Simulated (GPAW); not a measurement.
# Calculated records

```cif
data_ges
_symmetry_space_group_name_H-M 'P 1'
_symmetry_Int_Tables_number 1
_cell_length_a 4.4257
_cell_length_b 3.6661
_cell_length_c 16.5604
_cell_angle_alpha 90.000
_cell_angle_beta 90.000
_cell_angle_gamma 90.000
_cell_volume 268.69
loop_
_atom_site_label
_atom_site_type_symbol
_atom_site_fract_x
_atom_site_fract_y
_atom_site_fract_z
_atom_site_occupancy
Ge1 Ge 0.06374 0.00000 0.42270 1
S2 S 0.43625 0.50000 0.43493 1
S3 S 0.93625 0.00000 0.56507 1
Ge4 Ge 0.56374 0.50000 0.57731 1
_calc_subject 'puckered GeS monolayer: simulated STM images'
_calc_method 'GPAW, PAW setups; slab in vacuum (and 1 further level or step)'
_calc_program 'GPAW 26.7.0'
_calc_settings_of_one_run 'mode pw, cutoff 400 eV, PBE, k mesh (6, 8), fermi-dirac smearing, smearing width 0.05 eV, nbands 200, dipole on, probe 4.8 Å, height 4 Å, vac 7 Å, STM (-1, 1) V'
_calc_cost '3 runs, 6.6 min in all on 1 thread of Arm Neoverse V2, shared host (the runs of this entry)'
_calc_notes 'The images are of Tersoff-Hamann type: an s-wave tip, no tip-sample forces, heights closer than in a microscope. The layer’s cell and atoms come from the relaxation; spin-orbit coupling and temperature are left out.'
_calc_work_function_both_faces_fermi_level_placed_in_the_gap_by_the_smearing '4.20 eV'
_calc_ionisation_energy_from_the_upper_face_highest_filled_level_on_the_mesh '5.09 eV'
_calc_electron_affinity_from_the_upper_face_lowest_empty_kohn_sham_level_on_the_mesh '3.33 eV'
_calc_dipole_along_the_normal '0.0010 e Å, near the numerical noise'
_calc_corrugation_at_minus_1_v '0.730 Å'
_calc_corrugation_at_1_v '0.190 Å'
```

[Logs are printed without paths, hosts, clocks, repeated set-up lines and the standing remarks that a program may print on its own settings, such as how far it seeks lower states.]

[Hosts, paths, dates, database ids (printed as entryN), source tags and the programs' standing remarks are cut or masked in the printed files.]
